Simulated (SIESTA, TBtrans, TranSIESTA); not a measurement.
# Green-function transport: 3 layers of Mo in Ta(110), on the host's in-plane sites (relaxed at zero bias, lead layers held), part 2 of 4

Aim: the current through 3 layers of Mo in Ta(110), on the host's in-plane sites (relaxed at zero bias, lead layers held) as the bias grows, with the potential solved under bias. The current runs along the third cell vector; the first and last atoms are layers of the leads.

SIESTA 5.4.2, TranSIESTA 5.4.2 and TBtrans 5.4.2; PBE, numerical atomic orbitals (DZP), PseudoDojo norm-conserving files converted to PSML; Green functions with half-infinite leads (the session's first sound run).

So far. Step 2 (Relaxation with the leads held): The path lists 7 of the run's 8 geometries; the energy of the last one is missing from the table. From the first geometry to the last the energy changes by -0.0817 eV. Step 3 (Bulk run of the lead): SIESTA lists orbital radii in bohr. The longest on the lead's atoms, 6.78 bohr, is 3.59 Å, so two such orbitals overlap up to 7.17 Å; the nearest atoms of layers two apart are 11.85 Å apart.

### Step 4. Self-consistent junction, 0 V

This step: PBE, numerical atomic orbitals (DZP), PseudoDojo norm-conserving files converted to PSML; open system by non-equilibrium Green functions (TranSIESTA 5.4.2).

System of this step: 3 layers of Mo in Ta(110), on the host's in-plane sites as built, then relaxed. The cell holds 16 atoms: 13 Ta and 3 Mo. Its edges and angles: a = 3.320 Å, b = 2.875 Å, c = 36.592 Å, α = 90.0°, β = 90.0°, γ = 54.7°. Regions: left electrode layer, 4 atoms (4 Ta); scattering region, 8 atoms (5 Ta and 3 Mo); right electrode layer, 4 atoms (4 Ta). The structure's axis is c.

The scattering region is made self-consistent with the leads attached; the density comes from a contour in the complex plane, and the charge is free to flow in or out.

Contents of DEV.fdf:

```
SystemLabel DEV
NumberOfAtoms 16
NumberOfSpecies 2
%block ChemicalSpeciesLabel
  1 73 Ta
  2 42 Mo
%endblock ChemicalSpeciesLabel
LatticeConstant 1.0 Ang
%block LatticeVectors
  3.320000 0.000000 0.000000
  1.660000 2.347595 0.000000
  0.000000 0.000000 36.591562
%endblock LatticeVectors
AtomicCoordinatesFormat Ang
%block AtomicCoordinatesAndAtomicSpecies
  0.000000 0.000000 1.173797 1
  1.660000 0.000000 3.521392 1
  0.000000 0.000000 5.868986 1
  1.660000 0.000000 8.216581 1
  -0.000000 0.000000 10.518606 1
  1.660000 -0.000000 12.830278 1
  0.000000 -0.000000 15.010867 2
  1.660000 -0.000000 17.122119 2
  -0.000000 -0.000000 19.230545 2
  1.660000 0.000000 21.413085 1
  0.000000 -0.000000 23.727974 1
  1.660000 -0.000000 26.046384 1
  0.000000 0.000000 28.374981 1
  1.660000 0.000000 30.722575 1
  0.000000 0.000000 33.070170 1
  1.660000 0.000000 35.417764 1
%endblock AtomicCoordinatesAndAtomicSpecies
XC.Functional GGA
XC.Authors PBE
PAO.BasisSize DZP
PAO.EnergyShift 0.01 Ry
PAO.SplitNorm 0.15
Mesh.Cutoff 300 Ry
ElectronicTemperature 300 K
Spin non-polarized
MaxSCFIterations 200
SCF.MustConverge true
SCF.DM.Tolerance 0.002
SCF.H.Tolerance 0.03 eV
TS.SCF.DM.Tolerance 0.0001
TS.SCF.H.Tolerance 2.205e-04 Ry
SCF.Mixer.Method Pulay
SCF.Mixer.Weight 0.05
SCF.Mixer.History 10
WriteMullikenPop 1
%block kgrid.MonkhorstPack
  8 0 0 0.0
  0 10 0 0.0
  0 0 2 0.0
%endblock kgrid.MonkhorstPack
%block TS.Elecs
  Left
  Right
%endblock TS.Elecs
%block TS.Elec.Left
  HS ELEC.TSHS
  DM-init bulk
  chemical-potential Left
  semi-inf-direction -A3
  electrode-position 1
  bulk true
  Eta 0.0001 eV
  Out-of-core true
  tbt.Out-of-core false
%endblock TS.Elec.Left
%block TS.Elec.Right
  HS ELEC.TSHS
  DM-init bulk
  chemical-potential Right
  semi-inf-direction +A3
  electrode-position end -1
  bulk true
  Eta 0.0001 eV
  Out-of-core true
  tbt.Out-of-core false
%endblock TS.Elec.Right
%block TS.ChemPots
  Left
  Right
%endblock TS.ChemPots
%block TS.ChemPot.Left
  mu V/2
  contour.eq
    begin
      C-Left
      T-Left
    end
%endblock TS.ChemPot.Left
%block TS.Contour.C-Left
  part circle
  from -90.0 eV + V/2 to -10 kT + V/2
  points 40
  method g-legendre
%endblock TS.Contour.C-Left
%block TS.Contour.T-Left
  part tail
  from prev to inf
  points 10
  method g-fermi
%endblock TS.Contour.T-Left
%block TS.ChemPot.Right
  mu -V/2
  contour.eq
    begin
      C-Right
      T-Right
    end
%endblock TS.ChemPot.Right
%block TS.Contour.C-Right
  part circle
  from -90.0 eV - V/2 to -10 kT - V/2
  points 40
  method g-legendre
%endblock TS.Contour.C-Right
%block TS.Contour.T-Right
  part tail
  from prev to inf
  points 10
  method g-fermi
%endblock TS.Contour.T-Right
TS.Elecs.Neglect.Principal true
TS.Contours.Eq.Pole 2.5 eV
%block TS.Contours.nEq
  neq
%endblock TS.Contours.nEq
%block TS.Contour.nEq.neq
  part line
  from -|V|/2 - 5 kT to |V|/2 + 5 kT
  delta 0.02 eV
  method mid-rule
%endblock TS.Contour.nEq.neq
Diag.ParallelOverK true
SaveElectrostaticPotential true
DM.UseSaveDM true
SolutionMethod transiesta
TS.Voltage 0 eV
TS.SCF.dQ.Converge false
TS.Contours.nEq.Eta 0.005 eV
```

Started as:

```console
> OMP_NUM_THREADS=1 mpirun -n 4 siesta DEV.fdf > main.scf0.out
```

What it wrote:

```text
[set-up: chosen lines alone; mixer, timer, moment and ruler lines and repeats of a warning are left out throughout]
                           *  WELCOME TO SIESTA  *
reinit: Reading from file DEV.fdf
reinit: System Label: DEV
Semicore shell(s) with  8 electrons included in the valence for Ta
Semicore shell(s) with  8 electrons included in the valence for Mo
# WARNING: This information might be incomplete!
siesta: System type = bulk
initatomlists: Number of atoms, orbitals, and projectors:     16   304   470
redata: Spin configuration                          = none
redata: Mesh Cutoff                                 =   300.0000 Ry
redata: Max. number of SCF Iter                     =      200
Total number of electrons:   211.000000
siesta: k-grid: Number of k-points = 93
Electrode: Left has very few k-points in the semi-infinite direction, at least 20 is recommended.
ts: Voltage                                         =    0.0000 Volts
ts: Electronic temperature                          =  300.000000 K
ts: Solution method                                 =    BTD
ts:           >> Electrodes <<
ts: >> Left
ts:   Semi-infinite direction for electrode         = negative wrt. E3
ts:   Chemical shift                                =    0.000000 eV
ts:   Electronic temperature                        =  300.000000 K
ts:   Bulk H, S in electrode region                 =    T
ts: >> Right
ts:   Semi-infinite direction for electrode         = positive wrt. E3
ts:   Chemical shift                                =    0.000000 eV
ts:   Electronic temperature                        =  300.000000 K
ts:   Bulk H, S in electrode region                 =    T
ts:            >> Residual contour <<
ts:    Number of poles                              =   16
ts:          >> Equilibrium contour <<
 Left principal cell is perfect!
 Right principal cell is perfect!
Attempting to read DM, EDM from TSDE file... Failed...
Attempting to read DM from file... Failed...
transiesta: Initialization run using siesta
InitMesh: MESH = 30 x 30 x 384 = 345600
InitMesh: Mesh cutoff (required, used) =   300.000   304.371 Ry
[...]
iscf     Eharris(eV)        E_KS(eV)     FreeEng(eV)     dDmax    Ef(eV) dHmax(eV)
   scf:    1   -28625.923082   -28712.832661   -28712.863495  1.067146 -2.758304102.709503
   scf:    2   -10972.346059   -23060.542172   -23060.585283  1.709418 -4.236550**********
   scf:    3   -28506.352884   -28714.301267   -28714.330513  1.596981 -2.686554 67.942168
   scf:    4   -28705.862009   -28725.829046   -28725.858432  0.175183 -2.864318 84.661982
   scf:    5   -28753.395944   -28743.608964   -28743.638033  0.044704 -2.958073 40.560690
   scf:    6   -28743.724757   -28744.103095   -28744.132765  0.017414 -3.003895 41.066150
   scf:    7   -28748.655227   -28746.602704   -28746.633587  0.048518 -3.171861 35.602441
   scf:    8   -28753.395883   -28750.646964   -28750.678784  0.104579 -3.506583 25.357037
   scf:    9   -28756.496987   -28754.265550   -28754.298294  0.142892 -4.034397 13.298260
   scf:   10   -28752.852009   -28754.549224   -28754.589313  0.059375 -4.347474 11.655123
   scf:   11   -28753.855002   -28754.943008   -28754.983602  0.037029 -4.380060  9.351542
   scf:   12   -28755.257417   -28755.166119   -28755.206919  0.009508 -4.391093  2.696918
   scf:   13   -28755.134976   -28755.154190   -28755.195724  0.005894 -4.421798  3.138853
   scf:   14   -28755.215462   -28755.190373   -28755.231427  0.012108 -4.413672  1.585958
   scf:   15   -28755.209566   -28755.202472   -28755.243432  0.006718 -4.420904  0.589720
   scf:   16   -28755.210439   -28755.207384   -28755.248769  0.004974 -4.457509  0.372299
   scf:   17   -28755.210220   -28755.209275   -28755.250506  0.003518 -4.458706  0.063827
   scf:   18   -28755.209685   -28755.209559   -28755.250702  0.000937 -4.457482  0.171330
   scf:   19   -28755.209464   -28755.209531   -28755.250712  0.000540 -4.461373  0.136563
   scf:   20   -28755.209638   -28755.209604   -28755.250764  0.000230 -4.461856  0.126767
   scf:   21   -28755.209989   -28755.209812   -28755.250894  0.000803 -4.461935  0.118986
   scf:   22   -28755.210134   -28755.209986   -28755.250997  0.000610 -4.463300  0.052914
   scf:   23   -28755.210210   -28755.210104   -28755.251055  0.000322 -4.463749  0.057114
   scf:   24   -28755.210106   -28755.210108   -28755.251051  0.000224 -4.464663  0.070462
[... further lines left out ...]
ts-q:   106.089    50.852     0.977    50.852     1.073 -0.978E-02
ts-scf:   20   -33465.276876   -33465.113524   -33465.113524  0.002210 -4.466907  0.563699
ts-q:   106.087    50.852     0.980    50.852     1.078 -0.319E-02
ts-scf:   21   -33465.349411   -33465.228939   -33465.228939  0.003126 -4.466907  0.196854
ts-q:   106.094    50.852     0.983    50.852     1.088  0.164E-01
ts-scf:   22   -33465.819859   -33465.520391   -33465.520391  0.004833 -4.466907  0.809045
ts-q:   106.088    50.852     0.983    50.852     1.085  0.715E-02
ts-scf:   23   -33465.213542   -33465.371347   -33465.371347  0.002498 -4.466907  0.353379
ts-q:   106.085    50.852     0.983    50.852     1.082  0.181E-02
ts-scf:   24   -33465.197853   -33465.287205   -33465.287205  0.001713 -4.466907  0.034373
ts-q:   106.084    50.852     0.983    50.852     1.082  0.537E-03
ts-scf:   25   -33465.267311   -33465.277827   -33465.277827  0.000572 -4.466907  0.050048
ts-q:   106.083    50.852     0.983    50.852     1.083  0.770E-03
ts-scf:   26   -33465.318916   -33465.298279   -33465.298279  0.000885 -4.466907  0.016564
ts-q:   106.082    50.852     0.983    50.852     1.084  0.824E-03
ts-scf:   27   -33465.307152   -33465.302693   -33465.302693  0.000459 -4.466907  0.016061
ts-q:   106.082    50.852     0.983    50.852     1.084  0.858E-03
ts-scf:   28   -33465.291292   -33465.296978   -33465.296978  0.000301 -4.466907  0.013231
ts-q:   106.082    50.852     0.983    50.852     1.084  0.805E-03
ts-scf:   29   -33465.282470   -33465.289747   -33465.289747  0.000185 -4.466907  0.013131
ts-q:   106.082    50.852     0.983    50.852     1.084  0.725E-03
ts-scf:   30   -33465.271811   -33465.280814   -33465.280814  0.000128 -4.466907  0.004777
ts-q:   106.082    50.852     0.983    50.852     1.084  0.650E-03
ts-scf:   31   -33465.275969   -33465.278424   -33465.278424  0.000064 -4.466907  0.001995
SCF Convergence by DM+H criterion
max |DM_out - DM_in|         :     0.0000640850
max |H_out - H_in|      (eV) :     0.0019945199
     Q(TS) - Q(dev)          :     0.0006502965
SCF cycle converged after 31 iterations
[...]
siesta: E_KS(eV) =           -28754.1159
[...]
Max    4.139602    constrained
[...]
Max    4.139602    constrained
[...]
transiesta: Charge distribution, target =    211.00000
Total charge                  [Q]  :    211.00065
Device                        [D]  :    106.08153
Left                          [E1] :    50.85177
Left                 / device [C1] :     0.98350
Right                         [E2] :    50.85177
Right                / device [C2] :     1.08386
Other                         [O]  :      1.14823
Excess charge                [dQ]  :  6.50296E-04
[...]
siesta: Final energy (eV):
siesta:  Band Struct. =   -6495.498593
siesta:       Kinetic =    7847.978388
siesta:       Hartree =    4506.173058
siesta:         Edftu =       0.000000
siesta:       Eso     =       0.000000
siesta:    Ext. field =       0.000000
siesta:         Exch. =   -5641.475845
siesta:         Corr. =    -426.249328
siesta:     Bulk bias =       0.000000
siesta:   Exch.-corr. =   -6067.725173
siesta:  Ion-electron =  -18887.478638
siesta:       Ion-ion =  -16153.063493
siesta:       Ekinion =       0.000000
siesta: D3 dispersion =       0.000000
siesta:         Total =  -28754.115857
ts:         E-dN  =       0.000000
ts:     Band Stru =   -3270.019045
ts:       Kinetic =    4141.737738
ts:      Ion-elec =  -19892.400554
ts:         Total =  -33465.278424
siesta:         Fermi =      -4.466907
siesta: Atomic forces (eV/Ang):
siesta:      1    0.000000    0.000000   -0.000502
siesta:      2   -0.000000   -0.000000   -0.003033
siesta:      3   -0.000001   -0.000000   -0.238078
siesta:      4    0.000001    0.000001    3.864301
siesta:      5    0.000001   -0.000001   -4.139602
siesta:      6    0.000001    0.000001    0.017166
siesta:      7   -0.000001   -0.000001    0.030691
siesta:      8   -0.000001    0.000001   -0.026467
siesta:      9   -0.000001   -0.000000    0.015155
siesta:     10    0.000001    0.000001   -0.003985
siesta:     11    0.000001   -0.000001    0.023338
siesta:     12   -0.000000   -0.000001    2.198720
siesta:     13    0.000001    0.000001   -1.896439
siesta:     14   -0.000001   -0.000000    0.152219
siesta:     15   -0.000000   -0.000000    0.000435
siesta:     16    0.000000   -0.000000   -0.002155
siesta: ----------------------------------------
siesta:    Tot   -0.000000    0.000000   -0.008236
[...]
WARNING: BASIS_ENTHALPY and BASIS_HARRIS_ENTHALPY files are deprecated. They will be removed in future releases.
[...]
Mulliken Atomic Populations:
Atom #   charge [q] valence [e]  Species
     1     0.000000   13.000000  Ta
     2    -0.000000   13.000000  Ta
     3     0.005089   12.994911  Ta
     4     0.077278   12.922722  Ta
     5    -0.083183   13.083183  Ta
     6     0.208153   12.791847  Ta
     7    -0.197343   14.197343  Mo
     8    -0.019529   14.019529  Mo
     9    -0.197450   14.197450  Mo
    10     0.210514   12.789486  Ta
    11    -0.008048   13.008048  Ta
    12    -0.028321   13.028321  Ta
    13     0.029890   12.970110  Ta
    14     0.002298   12.997702  Ta
    15     0.000000   13.000000  Ta
    16    -0.000000   13.000000  Ta
--------------------
 Total    -0.000650
[...]
Job completed
Job completed
```

Run time: 4.8 min. Hardware: 4 MPI ranks of Arm Neoverse V2, shared host; peak memory 1.1 GiB.

This step gave:

```
orbitals                         : 304
excess charge of the open region : 6.50e-4 e
```

The open region is not held to a fixed charge; it ends 6.5e-4 electron over neutrality, which is small.

### Step 5. Transmission at zero bias

This step: PBE, numerical atomic orbitals (DZP), PseudoDojo norm-conserving files converted to PSML; open system by non-equilibrium Green functions (TBtrans 5.4.2).

With the Hamiltonian fixed, the transmission follows on an energy grid along the real axis; no further self-consistency is needed.

Contents of TBT.fdf:

```
TS.Voltage 0 eV
%block TBT.k
  16 0 0 0.0
  0 18 0 0.0
  0 0 1 0.0
%endblock TBT.k
%block TBT.Contour.line
  from -1.02 eV to 1.02 eV
  delta 0.04 eV
  method mid-rule
%endblock TBT.Contour.line
TBT.T.Bulk true
TBT.DOS.Gf true
TBT.T.Eig 0
TBT.Elecs.Eta 0.0001 eV
%include DEV.fdf
```

Started as:

```console
> OMP_NUM_THREADS=1 mpirun -n 4 tbtrans TBT.fdf > main.tbt0.out
```

What it wrote:

```text
[set-up: chosen lines alone; mixer, timer, moment and ruler lines and repeats of a warning are left out throughout]
                           *  WELCOME TO TBtrans  *
reinit: Reading from file TBT.fdf
reinit: System Label: DEV
tbt: Number of transport k-points = 146
tbt: Electronic temperature (reference)             =  300.0000 K
tbt: No applied bias
tbt:           >> Electrodes <<
tbt: >> Left
tbt:   Chemical shift                               =    0.000000 eV
tbt:   Electronic temperature                       =  300.000000 K
tbt:   Electrode self-energy imaginary Eta          =  0.1000E-03 eV
tbt: >> Right
tbt:   Chemical shift                               =    0.000000 eV
tbt:   Electronic temperature                       =  300.000000 K
tbt:   Electrode self-energy imaginary Eta          =  0.1000E-03 eV
ts:              >> TBtrans contour <<
 Left principal cell is perfect!
 Right principal cell is perfect!
Region (8): [A]-device
  [ 5 -- 12 ]
  [ 1 -- 4 ]
  [ 5 -- 8 ]
  [ 13 -- 16 ]
  [ 9 -- 12 ]
Region (3): [TRI] device region
tbt: [memory] sum of electrode and sparse: 11.527 MB
tbt: Estimated file size of DEV.TBT.nc: 8.730 MB
[...]
Currents (ensure entire Fermi function window):
Left -> Right, V [V] / I [A]:  0.00000     V /  0.00000     A
Left -> Right, V [V] / P [W]:  0.00000     V /  0.00000     W
```

The job ended after 90 s (4 MPI ranks; peak memory 0.21 GiB).

This step gave:

- transmission at the Fermi level: 0.9444
- open channels of the lead: 1.800
- conductance: 0.9415 G₀
- conductance per area: 9.36e14 S/m²

One spin. The transmission by energy, zero at the Fermi level:

```csv
energy (eV),transmission
-1.000,0.702
-0.960,0.728
-0.880,0.749
-0.840,0.748
-0.800,0.738
-0.720,0.793
-0.680,0.828
-0.640,0.828
-0.560,0.806
-0.520,0.784
-0.440,0.829
-0.400,0.905
-0.360,0.935
-0.280,1.02
-0.240,1.02
-0.200,0.998
-0.120,0.977
-0.080,0.957
-0.040,0.958
0.000,0.944
0.040,0.922
0.080,0.924
0.120,0.907
0.200,0.857
0.240,0.840
0.280,0.805
0.360,0.755
0.400,0.733
0.440,0.703
0.520,0.642
0.560,0.634
0.640,0.548
0.680,0.532
0.720,0.497
0.800,0.429
0.840,0.429
0.880,0.420
0.960,0.401
1.000,0.406
```

At the mean Fermi level; k in fractions of b1, b2. Transmission by k, the first 40 of 146 rows:

```csv
k1,k2,weight,t
-0.4375,2.00e-17,0.006944,1.728
-0.375,-3.50e-17,0.006944,1.756
-0.3125,2.59e-19,0.006944,4.04e-9
-0.25,2.07e-19,0.006944,5.66e-11
-0.1875,-1.75e-17,0.006944,0.6326
-0.125,1.04e-19,0.006944,1.107
-0.0625,5.19e-20,0.006944,0.9926
0,0,0.003472,0.7533
0.5,-4.15e-19,0.003472,1.817
-0.4375,0.05556,0.006944,1.762
-0.375,0.05556,0.006944,1.795
-0.3125,0.05556,0.006944,0.5437
-0.25,0.05556,0.006944,8.73e-11
-0.1875,0.05556,0.006944,0.007645
-0.125,0.05556,0.006944,0.2565
-0.0625,0.05556,0.006944,1.172
0,0.05556,0.006944,1.134
0.0625,0.05556,0.006944,0.911
0.125,0.05556,0.006944,1.309
0.1875,0.05556,0.006944,1.361
0.25,0.05556,0.006944,1.16
0.3125,0.05556,0.006944,7.05e-8
0.375,0.05556,0.006944,0.03992
0.4375,0.05556,0.006944,1.819
0.5,0.05556,0.006944,1.79
-0.4375,0.1111,0.006944,1.96
-0.375,0.1111,0.006944,1.669
-0.3125,0.1111,0.006944,0.848
-0.25,0.1111,0.006944,4.64e-10
-0.1875,0.1111,0.006944,1.88e-7
-0.125,0.1111,0.006944,0.4088
-0.0625,0.1111,0.006944,1.221
0,0.1111,0.006944,1.596
0.0625,0.1111,0.006944,1.177
0.125,0.1111,0.006944,1.187
0.1875,0.1111,0.006944,1.481
0.25,0.1111,0.006944,1.775
0.3125,0.1111,0.006944,0.8856
0.375,0.1111,0.006944,0.6317
0.4375,0.1111,0.006944,0.3373
```

Mulliken DOS an atom, one spin over height of the atomic layer and energy from the Fermi level.

Ten even steps from '_' (0.10 states/eV) to '@' (0.93 states/eV), each cell a mean:
```
______..________
______..________
______..________
..____..____....
::..........::--
::..........::--
--..........::--
--..........----
==::......::--==
++--::::::::==++
**--::::::--**##
**====::====**##
##==--::--==####
%%++--::--++%%@@
%%++--::--**%%@@
@@%%++==++%%@@@@
****--::--**####
####==++++%%##**
%%**==--==**%%**
**++==--==++##**
##**********##++
**++------==**++
```
Columns: height of the atomic layer (Å) from 10.5 to 26.0; rows upwards: energy from the Fermi level (eV) from -1 to 1.

One spin. Table of open channels of the lead by energy, zero at the Fermi level:

```csv
energy (eV),open channels of the lead
-1.000,1.39
-0.960,1.47
-0.880,1.47
-0.840,1.50
-0.800,1.50
-0.720,1.53
-0.680,1.52
-0.640,1.51
-0.560,1.39
-0.520,1.49
-0.440,1.63
-0.400,1.78
-0.360,1.80
-0.280,2.08
-0.240,2.05
-0.200,1.99
-0.120,1.91
-0.080,1.88
-0.040,1.85
0.000,1.80
0.040,1.72
0.080,1.70
0.120,1.63
0.200,1.46
0.240,1.41
0.280,1.34
0.360,1.26
0.400,1.27
0.440,1.19
0.520,1.09
0.560,1.09
0.640,0.905
0.680,0.822
0.720,0.743
0.800,0.632
0.840,0.618
0.880,0.590
0.960,0.583
1.000,0.597
```

One spin; device region. Density of states, device against energy, zero at the Fermi level; read off at these points:

energy (eV), density of states, device (states/eV) and a bar from the least value:
```
   -1.000       4.28 ##############
   -0.960       3.97 #############
   -0.880       7.25 ############################
   -0.840       3.84 ############
   -0.800       4.75 ################
   -0.720       5.28 ###################
   -0.680       4.65 ################
   -0.640       4.50 ###############
   -0.600       6.28 #######################
   -0.560       4.07 #############
   -0.520       4.62 ################
   -0.440       7.79 ##############################
   -0.400       4.50 ###############
   -0.360       4.61 ################
   -0.280       5.13 ##################
   -0.240       4.62 ################
   -0.200       4.43 ###############
   -0.120       4.39 ###############
   -0.080       4.14 ##############
   -0.040       4.51 ###############
    0.000       3.72 ############
    0.040       3.91 #############
    0.080       3.71 ############
    0.120       3.48 ###########
    0.200       2.81 ########
    0.240       2.53 #######
    0.280       2.36 ######
    0.360       2.34 ######
    0.400       2.40 ######
    0.440       2.06 #####
    0.520       1.95 ####
    0.560       2.23 #####
    0.640       1.81 ###
    0.680       1.57 ##
    0.720       1.36 #
    0.800       1.29 #
    0.840       1.28 #
    0.880       1.14 
    0.960       1.11 
    1.000       1.05
```

The conductance is 0.941 G0. By hand: With G0 = 2e²/h = 77.48 µS, G = 0.941 × 77.48 µS = 72.9 µS, a resistance of 13.7 kΩ a cell. Per area that is a resistance of 0.00107 Ω µm², or 0.506 fΩ m² once the contact resistance of the lead's 1.789 channels (thermal mean) is taken off.

[end of part 2 of 4]

[Logs are printed without paths, hosts, clocks, repeated set-up lines and the standing remarks that a program may print on its own settings, such as how far it seeks lower states.]

[Hosts, paths, dates, database ids (printed as entryN), source tags and the programs' standing remarks are cut or masked in the printed files.]

[The hand estimate by Mott's formula is printed only where it lies within 25 % of the full integral.]
